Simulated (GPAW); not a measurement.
# Near-edge structure at the Te K edge of zinc-blende (ZnTe)₁₋ₓ(CdTe)ₓ at x = 1, part 2 of 2

Aim: the Te K edge in zinc-blende (ZnTe)₁₋ₓ(CdTe)ₓ at x = 1, one member of a composition series.

GPAW 26.7.0; X-ray absorption from dipole matrix elements to empty bands, plane-wave PAW PBE.

So far. Step 2 (Ground state of the crystal): The mesh shows a gap of 0.77 eV. The excited electron is kept all the same, so that all members of the series, with or without a gap, are treated alike.

## (4) Spectrum with XCH, Te atom 2

The holes are 9.2 Å apart. In GPAW the data set carries the hole's charge, so charge=0 means a charged cell and charge=-1 a neutral one. The excited electron is kept in the cell, where it fills the lowest empty states and screens the hole. After the field has converged, empty bands are computed with the density fixed and the dipole matrix elements are summed.

The absorber has 4 Cd at 2.81 Å (tetrahedral).

The input, xas.py:

```python
import numpy as np
from ase import Atoms
from ase.parallel import parprint, paropen
from gpaw import GPAW, PW, FermiDirac, Mixer, MixerDif, setup_paths
from gpaw.test import gen
setup_paths.insert(0, '.')
gen('Te', name='fch1s', xcname='PBE', corehole=(1, 0, 1), write_xml=True)
from gpaw.mpi import world
world.barrier()

atoms = Atoms('CdTeCdTeCdTeCdTeCdTeCdTeCdTeCdTe',
    cell=[[0, 6.481, 6.481],
     [6.481, 0, 6.481],
     [6.481, 6.481, 0]],
    scaled_positions=[[0, 0, 0],
     [0.125, 0.125, 0.125],
     [0, 0, 0.5],
     [0.125, 0.125, 0.625],
     [0, 0.5, 0],
     [0.125, 0.625, 0.125],
     [0, 0.5, 0.5],
     [0.125, 0.625, 0.625],
     [0.5, 0, 0],
     [0.625, 0.125, 0.125],
     [0.5, 0, 0.5],
     [0.625, 0.125, 0.625],
     [0.5, 0.5, 0],
     [0.625, 0.625, 0.125],
     [0.5, 0.5, 0.5],
     [0.625, 0.625, 0.625]],
    pbc=True)
atoms.calc = calc = GPAW(legacy_gpaw=True, mode=PW(400, force_complex_dtype=True), xc='PBE', setups={1: 'fch1s'},
    kpts={'size': (3, 3, 3), 'gamma': True}, occupations=FermiDirac(0.04),
    charge=-1, mixer=Mixer(0.1, 5, 50), maxiter=150,
    convergence={'density': 0.0001, 'eigenstates': 1e-6}, txt='scf.txt')
energy = atoms.get_potential_energy() + calc.get_reference_energy()
ef = calc.get_fermi_level()
out = dict(energy=energy, fermi=ef, forces=atoms.get_forces().tolist())
parprint(f'all-electron energy {energy:.4f} eV, Fermi level {ef:.4f} eV')
ev = np.array([[calc.get_eigenvalues(k, s) for k in range(len(calc.get_ibz_k_points()))] for s in range(calc.get_number_of_spins())])
out['homo'], out['lumo'], out['counts'] = ev[ev < ef].max(), ev[ev > ef].min(), sorted(set((ev < ef).sum((0, 2)).tolist()))
out['filled'] = (ev[:, 0] < ef).sum(1).tolist()

from ase.units import Ha
from gpaw.xas import dipole_matrix_elements
nb = int(calc.get_number_of_electrons() / 2) + 277
top, nb = nb, nb + 8 + nb // 12
nscf = calc.fixed_density(kpts={'size': (3, 3, 3), 'gamma': True}, nbands=nb,
    convergence={'bands': top, 'eigenstates': 5e-3}, maxiter=60, txt='nscf.txt')
cell = atoms.cell.array
ops = [cell.T @ U.T @ np.linalg.inv(cell.T) for U in nscf.wfs.kd.symmetry.op_scc]
filled = [72]  # bands filled in the ground state, by spin
E = np.arange(-6, 30, 0.1)
fwhm = np.interp(E, [4, 25], [9.89, 9.89])
Y, X, zero, highest = 0, 0, 1e9, 1e9
for spin in range(nscf.get_number_of_spins()):
    wfs = nscf.wfs
    mine = wfs.bd.get_slice()  # this rank's bands
    A = dipole_matrix_elements(wfs.setups[1])
    eps = np.zeros((wfs.kd.nibzkpts, nb))
    d = np.zeros((3, A.shape[1], wfs.kd.nibzkpts, nb), complex)
    for kpt in wfs.kpt_u:
        if kpt.s == spin and 1 in kpt.P_ani:
            eps[kpt.k, mine] = kpt.eps_n * Ha
            d[:, :, kpt.k, mine] = (kpt.weight * wfs.nspins / 2) ** 0.5 * np.inner(A, kpt.P_ani[1])
    world.sum(eps)
    world.sum(d)
    T = np.einsum('amkn,bmkn->abkn', d, d.conj()).real
    T = sum(np.einsum('ai,ijkn,bj->abkn', R, T, R) for R in ops) / len(ops)
    empty = np.ones_like(eps, bool) & (np.arange(nb) >= filled[spin])
    zero, highest = min(zero, eps[empty].min()), min(highest, eps[:, top - 1].min())
    lines = [(eps, T, empty)] if spin == 0 else lines + [(eps, T, empty)]
for eps, T, empty in lines:
    f = np.einsum('aakn->akn', T).reshape(3, -1)
    x = eps.ravel() - zero
    w = np.interp(x, E, fwhm) / 2.35482
    g = np.exp(-0.5 * ((E[:, None] - x) / w) ** 2) / (w * (2 * np.pi) ** 0.5)
    Y = Y + (f * empty.ravel()) @ g.T
    X = X + (f * ~empty.ravel()) @ g.T
out.update(E=E.round(2).tolist(), xas=Y.tolist(), xes=X.tolist(), zero=zero, valid=highest - zero, nk=len(eps), nb=nb)
for i in range(0, len(E), 10):
    parprint(f'{E[i]:7.2f}', *(f'{v:10.3e}' for v in Y[:, i]))
import json
with paropen('out.json', 'w') as f:
    json.dump(out, f)
```

Launch:

```
OMP_NUM_THREADS=1 mpirun -n 4 gpaw python xas.py
```

Numbers of over 12 decimals in the logs are rounded to 6 here.

The log of the run:

```text
Input parameters:
  charge: -1
  convergence: {density: 0.0001,
                eigenstates: 1e-06}
  kpts: {gamma: True,
         size: (3, 3, 3)}
  maxiter: 150
  mixer: {backend: pulay,
          beta: 0.1,
          method: separate,
          nmaxold: 5,
          weight: 50}
  mode: {ecut: 400.0,
         force_complex_dtype: True,
         name: pw}
  occupations: {fixmagmom: False,
                name: fermi-dirac,
                width: 0.04}
  setups: {1: fch1s}
  xc: PBE

Initialize ...

[... PAW data sets ...]

Reference energy: -2663788.401773  # eV

Spin-paired calculation

[... convergence settings ...]
Symmetries present (total): 6
  [... symmetry matrices ...]

27 k-points: 3 x 3 x 3 Monkhorst-Pack grid
6 k-points in the irreducible part of the Brillouin zone
       k-points in crystal coordinates                weights
   0:     0.00000000    0.00000000    0.00000000          1/27
   1:     0.33333333    0.00000000   -0.33333333          6/27
   2:     0.33333333    0.00000000    0.00000000          6/27
   3:     0.33333333    0.33333333   -0.33333333          6/27
   4:     0.33333333    0.33333333    0.00000000          6/27
   5:     0.33333333    0.33333333    0.33333333          2/27

Wave functions: Plane wave expansion
  Cutoff energy: 400.000 eV
  Number of coefficients (min, max): 9841, 9925
  Pulay-stress correction: 0.000000 eV/Ang^3 (de/decut=0.000000)
  Using FFTW library
  Wavefunction extrapolation:
    Improved wavefunction reuse through dual PAW basis

Occupation numbers: Fermi-Dirac:
  width: 0.0400  # eV

Eigensolver
   Davidson(niter=2)

Densities:
  Coarse grid: 45*45*45 grid
  Fine grid: 90*90*90 grid
  Total Charge: 0.000000

Density mixing:
  Method: separate
  Backend: pulay
  Linear mixing parameter: 0.1
  old densities: 5
  Width of damping distribution: 1.1
  Damping of long wavelength oscillations: 50

[... Hamiltonian set-up ...]
Number of atoms: 16
Number of atomic orbitals: 104
Number of bands in calculation: 91
Number of valence electrons: 145
Bands to converge: occupied

... initialized

Initializing position-dependent things.

Density initialized from atomic densities
Creating initial wave functions:
  91 bands from LCAO basis set

                                Te

                      Te
                           Cd
                 Cd     Te

              Te              Te
                   CTe
         Cd              Cd

               Cd     Te
            Te
                 Cd

       Cd

Atomic positions and initial magnetic moments

Positions:
   0 Cd     0.000000    0.000000    0.000000    ( 0.0000,  0.0000,  0.0000)
   1 Te     1.620250    1.620250    1.620250    ( 0.0000,  0.0000,  0.0000)
   2 Cd     3.240500    3.240500    0.000000    ( 0.0000,  0.0000,  0.0000)
   3 Te     4.860750    4.860750    1.620250    ( 0.0000,  0.0000,  0.0000)
   4 Cd     3.240500    0.000000    3.240500    ( 0.0000,  0.0000,  0.0000)
   5 Te     4.860750    1.620250    4.860750    ( 0.0000,  0.0000,  0.0000)
   6 Cd     6.481000    3.240500    3.240500    ( 0.0000,  0.0000,  0.0000)
[...]
13 Te     4.860750    4.860750    8.101250    ( 0.0000,  0.0000,  0.0000)
  14 Cd     6.481000    6.481000    6.481000    ( 0.0000,  0.0000,  0.0000)
  15 Te     8.101250    8.101250    8.101250    ( 0.0000,  0.0000,  0.0000)

Unit cell:
           periodic     x           y           z      points  spacing
  1. axis:    yes    0.000000    6.481000    6.481000    45     0.1663
  2. axis:    yes    6.481000    0.000000    6.481000    45     0.1663
  3. axis:    yes    6.481000    6.481000    0.000000    45     0.1663

  Lengths:   9.165518   9.165518   9.165518
  Angles:   60.000000  60.000000  60.000000

Effective grid spacing dv^(1/3) = 0.1815

iter:   1   -51.464914
iter:   2   -49.867565   -1.85  -1.26
iter:   3   -47.753143   -1.25  -1.32
iter:   4   -47.743312   -3.13  -1.58
iter:   5   -47.742662c  -2.80  -1.60
iter:   6   -47.680835c  -2.82  -2.16
iter:   7   -47.676434c  -3.55  -2.33
iter:   8   -47.674777c  -4.77  -3.00
iter:   9   -47.674383c  -4.73  -3.14
iter:  10   -47.674375c  -5.94  -3.38
iter:  11   -47.674376c  -6.60c -3.52
iter:  12   -47.674373c  -6.63c -3.62
iter:  13   -47.674373c  -7.24c -3.82
iter:  14   -47.674381c  -6.87c -3.97
iter:  15   -47.674380c  -7.94c -4.20c

Converged after 15 iterations.

Dipole moment: (-36.897305, -36.897305, -36.897305) |e|*Ang

Energy contributions relative to reference atoms: (reference = -2663788.401773)

Kinetic:       +188.165678
Potential:     -175.061433
External:        +0.000000
XC:             -63.330359
Entropy (-ST):   -0.012858
Local:           +2.558162
SIC:             +0.000000
--------------------------
Free energy:    -47.680809
Extrapolated:   -47.674380

Showing only first 2 kpts
 Kpt  Band  Eigenvalues  Occupancy
  0    70      3.72042    2.00000
  0    71      3.72042    2.00000
  0    72      4.30766    2.00000
  0    73      5.37938    1.98887

  1    70      2.79328    2.00000
  1    71      3.37543    2.00000
  1    72      5.98987    0.00008
[...]
Fermi level: 5.58680

No gap
No difference between direct/indirect transitions

Forces in eV/Ang:
  0 Cd   -0.43208   -0.43208   -0.43208
  1 Te    0.00000    0.00000    0.00000
  2 Cd    0.43207    0.43207   -0.43207
  3 Te    0.00000    0.00000    0.05858
  4 Cd    0.43207   -0.43207    0.43207
  5 Te    0.00000    0.05858    0.00000
  6 Cd    0.02697   -0.02698   -0.02698
[...]
13 Te    0.00000    0.00000   -0.05857
 14 Cd    0.02697    0.02697    0.02697
 15 Te    0.00000    0.00000    0.00000
Scalar-relativistic atomic PBE calculation for Te (Tellurium, Z=52)
Core hole in 1s state (1s occupation: 1.0)
750 radial gridpoints.
|------------------------------------------------|
|------------------------------------------------|
[... the atom generator's iteration count ...]

Energy contributions:
-------------------------
Kinetic:    +5837.300854
XC:          -157.825395
Potential: -11297.295547
-------------------------
Total:      -5617.820089

state      eigenvalue         ekin         rmax
-----------------------------------------------
1s^1.0 : -1186.592786  1496.476856        0.018
2s^2.0 :  -185.199412   318.833754        0.100
2p^6.0 :  -168.155525   303.034527        0.080
3s^2.0 :   -37.696878    93.121434        0.288
3p^6.0 :   -31.889897    86.890351        0.280
3d^10.0:   -22.675085    79.763418        0.232
4s^2.0 :    -6.895748    26.345077        0.685
4p^6.0 :    -5.034984    22.890747        0.716
4d^10.0:    -2.209861    16.808328        0.777
5s^2.0 :    -0.953543     4.579225        1.703
5p^4.0 :    -0.564984     3.113453        1.982
-----------------------------------------------
(units: Bohr and Hartree)

Generating PAW setup
Kinetic energy of the core from tauc = 5976.270196
Cutoffs:
rc(s)=2.230
rc(p)=2.260
rc(d)=2.340
rc(vbar)=2.160
rc(comp)=2.160
rc(nct)=2.340

Kinetic energy of the core states: 5815.688593
Charge: 1.0
Core electrons: 45.0
Valence electrons: 6.0
Pseudo-core charge: 1.294972
Shape function alpha=2.143
Pseudo-electron charge 8.213287
state    eigenvalue         norm
--------------------------------
5s(2) :    -0.953543     1.327979
*s    :     0.046457
5p(4) :    -0.564984     1.065589
*p    :     0.435016
*d    :     0.000000
--------------------------------

Diagonalizing with gridspacing h=0.050

state   all-electron     PAW
-------------------------------
5s:      -0.953543    -0.958612
5p:      -0.564984    -0.567648
*d:                   -0.148396
*f:                   -0.023744
-------------------------------
all-electron energy -2663836.0762 eV, Fermi level 5.5868 eV
[...]
27.00  1.232e-08  1.232e-08  1.232e-08
  28.00  1.230e-08  1.230e-08  1.230e-08
  29.00  1.214e-08  1.214e-08  1.214e-08
```

Wall time 3.8 min (4 MPI ranks of Arm Neoverse V2, shared host); peak memory 0.56 GiB.

The Te K spectrum, Te atom 2, excited-electron core hole (neutral cell) (energy from the bottom of the conduction band, which holds the excited electron; intensity scaled to a mean of 1 over the first 20 eV):

```
E (eV)  intensity
  -2.0       0.34
  -1.5       0.39
  -1.0       0.45
  -0.5       0.51
   0.0       0.57
   0.5       0.63
   1.0       0.70
   1.5       0.76
   2.0       0.81
   2.5       0.87
   3.0       0.92
   3.5       0.96
   4.0       1.00
   4.5       1.04
   5.0       1.06
   5.5       1.08
   6.0       1.09
   6.5       1.10
   7.0       1.10
   7.5       1.10
   8.0       1.09
   8.5       1.08
   9.0       1.07
   9.5       1.06
  10.0       1.05
  10.5       1.04
  11.0       1.03
  11.5       1.02
  12.0       1.02
  12.5       1.01
  13.0       1.01
  13.5       1.01
  14.0       1.01
  14.5       1.01
  15.0       1.02
  15.5       1.02
  16.0       1.03
  16.5       1.03
  17.0       1.04
  17.5       1.04
  18.0       1.04
  18.5       1.04
  19.0       1.05
  19.5       1.05
  20.0       1.05
  20.5       1.05
  21.0       1.04
  21.5       1.04
  22.0       1.04
  22.5       1.04
  23.0       1.04
  23.5       1.04
  24.0       1.05
  24.5       1.05
  25.0       1.05
  25.5       1.06
  26.0       1.06
  26.5       1.06
  27.0       1.06
  27.5       1.06
  28.0       1.06
  28.5       1.06
  29.0       1.05
  29.5       1.04
```

Main maxima below 24 eV (height): 7.0 eV (1.10). A K edge sees empty p states on the absorber.

The energy difference (zero at 31914 eV) isn't read as a photon energy: for so heavy an absorber the terms left out (the hole's spin, the functional's error) amount to tens of eV or more.

## (5) What came out

| Item | Value |
| --- | --- |
| absorber and edge | Te K, atom 2 of the ground-state input (counted from 1) |
| surroundings | 4 Cd at 2.81 Å (tetrahedral) |
| highest intensity below 24 eV | 7.0 eV above the zero, height 1.10 |

What this shows: The Te K edge of atom 2, with 4 Cd at 2.81 Å (tetrahedral), has its highest intensity of the first 24 eV at 7.0 eV above the zero, 1.1 times the mean level of the first 20 eV (Gaussian full width 9.89 eV). The script folds with a Gaussian, whereas the core hole's own line is a Lorentzian, so the onset is too steep and the first peak too high.

[Banner, clock and machine lines of the logs are left out without a mark of their own.]

[Logs are printed without paths, hosts, clocks, repeated set-up lines and the standing remarks that a program may print on its own settings, such as how far it seeks lower states.]

[Hosts, paths, dates, database ids (printed as entryN), source tags and the programs' standing remarks are cut or masked in the printed files.]

[Lists of maxima count a maximum above −3 eV only where it reaches 4 % of the highest in the window and stands out from its surroundings by 2 % of it (1.5 % where it reaches 55 %); shoulders and weaker maxima are passed over, and of the rest the first, up to two pre-edge ones and the few strongest are named.]
